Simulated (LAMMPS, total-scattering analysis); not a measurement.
# Bridging oxygens and Qⁿ classes in 65 SiO₂–35 SnO₂ glass from a bond count

The connectivity of a silicate network bears on the viscosity of its melt and the stiffness of its glass. A first estimate needs only the composition, provided that one decides which cations build the network. Here silicon is the network former and tin is treated as a modifier. We ask how many oxygens can then bridge two tetrahedra, how the bridges are shared out, and whether a simulated glass agrees.

The glass is best regarded as hypothetical. Tin dioxide dissolves only sparingly in silica and tends to crystallise out, which a very fast simulated quench can suppress.

## Counting bonds

Let the cell hold $T$ formers and $N_O$ oxygens. We assume that every former has four oxygen neighbours, and that every oxygen binds either two formers (bridging, BO) or one (non-bridging, NBO). An oxygen that links silicon to tin therefore counts as non-bridging. Counting oxygens and then former–oxygen bonds gives

$$N_{BO}+N_{NBO}=N_O,\qquad 2N_{BO}+N_{NBO}=4T,$$

and hence

$$N_{NBO}=2N_O-4T,\qquad \bar n=4-\frac{N_{NBO}}{T},$$

where $\bar n$ is the mean number of bridges per tetrahedron. Pure silica has $N_O=2T$, so $N_{NBO}=0$ and $\bar n=4$, as it should be. Each added SnO₂ brings two oxygens and so creates four non-bridging ones.

A tetrahedron with $n$ bridging corners belongs to class $Q^n$. The mean does not fix the spread over classes, so a further assumption is needed. If each corner bridges independently with probability $p=\bar n/4$, the shares are

$$Q^n_{rand}=\binom{4}{n}p^n(1-p)^{4-n}.$$

If instead the non-bridging oxygens avoid each other as far as possible, only the two classes next to $\bar n$ occur.

The count can be widened to admit $N_0$ free oxygens, bound to no former, and $N_3$ triclusters, bound to three. With $N_1$ oxygens bound to one former, the same two sums give

$$N_1+2N_0-N_3=2N_O-4T.$$

## The numbers for this glass

| quantity | symbol | value | unit | origin |
| --- | --- | --- | --- | --- |
| atoms of Si in the cell | $N_{Si}$ | 215 | – | from the composition of the simulated cell |
| atoms of O in the cell | $N_{O}$ | 666 | – | from the composition of the simulated cell |
| share of free oxygens | $f_0$ | 10 | % | computed [1] |
| share of oxygens with three formers | $f_3$ | 0.50 | % | computed [1] |

[1] Computed: LAMMPS, classical molecular dynamics, Morse and Coulomb pair potential with partial charges (Pedone and co-workers, 2006).

With $T=N_{Si}=215$, the non-bridging oxygens number

$$N_{NBO}=2\times666-4\times215=472,$$

which leaves $666-472=194$ bridging oxygens. The non-bridging share is

$$f_{NBO}=100\times\frac{472}{666}=70.9\ \%.$$

Per tetrahedron,

$$\frac{N_{NBO}}{T}=\frac{472}{215}=2.20,\qquad \bar n=4-2.20=1.80,\qquad p=\frac{1.80}{4}=0.450.$$

The random model then gives

$$Q^2_{rand}=100\times6\times0.450^2\times(1-0.450)^2=36.8\ \%.$$

In the two-class model only $Q^1$ and $Q^2$ occur, and the mean requires

$$Q^2_{bin}=100\times(1.80-1)=80.0\ \%.$$

Rigidity can be counted as well. An atom with $r\ge2$ bonds carries $r/2$ stretching and $2r-3$ bending constraints: 7 for silicon and 2 for a bridging oxygen. With bonds to tin left out, a non-bridging oxygen has no bond angle of its own and carries only ½. Per atom of the network,

$$n_c=\frac{7\times215+2\times194+472/2}{215+666}=2.42.$$

This lies below the rigidity threshold of three, but the count omits every constraint due to tin. Since tin binds oxygen strongly, the result does not show that the glass as a whole is floppy.

Finally, we correct the non-bridging share with the free-oxygen share $f_0$ and tricluster share $f_3$. Both come from the simulation, so this step no longer rests on composition alone:

$$f_1'=70.9-2\times10+0.50=51.4\ \%.$$

| step | symbol | value | unit |
| --- | --- | --- | --- |
| network formers | $T$ | 215.0 | – |
| non-bridging oxygens | $N_{NBO}$ | 472.0 | – |
| share of the oxygens that are non-bridging | $f_{NBO}$ | 70.9 | % |
| non-bridging oxygens a tetrahedron | $NBO/T$ | 2.20 | – |
| mean number of bridges a tetrahedron | $\bar n$ | 1.80 | – |
| probability that a corner bridges | $p$ | 0.450 | – |
| share of Q2, random model | $Q^2_{rand}$ | 36.8 | % |
| share of Q2, two-class model | $Q^2_{bin}$ | 80.0 | % |
| constraints an atom of the network (formers and oxygens): 7 a tetrahedral atom, 2 a bridging, ½ a non-bridging oxygen | $n_c$ | 2.42 | – |
| non-bridging share allowed for free oxygens and triclusters | $f_1'$ | 51.4 | % |

## Against the simulated glass

The reference is a classical melt-quench simulation with a fitted pair potential, not a measurement or an electronic-structure calculation.

| quantity | estimate | reference | unit | estimate less reference |
| --- | --- | --- | --- | --- |
| share of non-bridging oxygens | 70.9 | 50.5 (a) | % | +20.4 |
| the same with free oxygens and triclusters counted | 51.4 | 50.5 (a) | % | +0.90 |
| mean number of bridges | 1.80 | 2.44 (a) | – | −0.640 |
| share of Q2, random model | 36.8 | 30.0 (a) | % | +6.80 |
| share of Q2, two-class model | 80.0 | 30.0 (a) | % | +50.0 |

(a) Full calculation, as in [1].

Oxygens by number of formers bound, simulated glass (computed: LAMMPS, classical molecular dynamics, Morse and Coulomb pair potential with partial charges (Pedone and co-workers, 2006)):

| formers bound | share (%) |
| --- | --- |
| 0 | 10.4 |
| 1 | 50.5 |
| 2 | 38.7 |
| 3 or more | 0.500 |

Qⁿ classes over all tetrahedra, simulated glass (computed: LAMMPS, classical molecular dynamics, Morse and Coulomb pair potential with partial charges (Pedone and co-workers, 2006)):

| n | share (%) |
| --- | --- |
| 0 | 1.60 |
| 1 | 17.9 |
| 2 | 30.0 |
| 3 | 36.0 |
| 4 | 14.4 |

The simple count gives 20.4 percentage points too many non-bridging oxygens and 0.64 too few bridges per tetrahedron. Free oxygens account for both misses. Two non-bridging oxygens can be replaced by one bridging oxygen and one bound only to tin, with no change in the number of Si–O bonds. A strongly binding cation such as Sn⁴⁺ can be expected to favour this exchange.

The corrected share agrees with the simulation. Most of the remaining 0.90 points comes from entering $f_0$ as 10 % where the fuller table has 10.4 %, a difference that counts twice. This agreement is a check of bookkeeping, not an independent prediction: it shows that silicon has four oxygen neighbours on average in the simulated glass.

The $Q^2$ share alone is a poor test of the random model, because it varies slowly near $p=1/2$. The ratio $Q^3/Q^1=[p/(1-p)]^2$ is more telling. It is about 0.7 for the counted $p$, but about 2 in the simulation, whose network is more connected. With $p$ near 0.6, as the simulated mean implies, the binomial law gives roughly 35 % for both $Q^2$ and $Q^3$, close to the simulated 30.0 and 36.0 %. The random spread is therefore a fair description once the mean is right.

The two-class model fails whatever the mean: even the two most common neighbouring classes, $Q^2$ and $Q^3$, together hold only about two thirds of the simulated tetrahedra. Such a broad spread is usual for glasses quenched at simulation rates, which freeze in the disorder of a hot melt.

The simulation thus bears out the bond sum and, approximately, the random spread, but not the assumption that every oxygen touches silicon.

## The limiting input

The accuracy is limited by the free-oxygen share, which composition does not fix. Without triclusters, the widened bond sum allows it to run from zero to about 35 %, the upper end being complete separation into silica and tin dioxide. Each percentage point of $f_0$ lowers the non-bridging share by two points and raises $\bar n$ by about 0.06. An error of five points in $f_0$, for example, would shift these results by ten points and about 0.3 bridges.

Measured cost of a run of the study that this comes from (LAMMPS, dynamics of 33872 steps in all, Si215Sn118O666, 999 atoms): 3.1 min on 1 thread of Arm Neoverse V1, shared host.
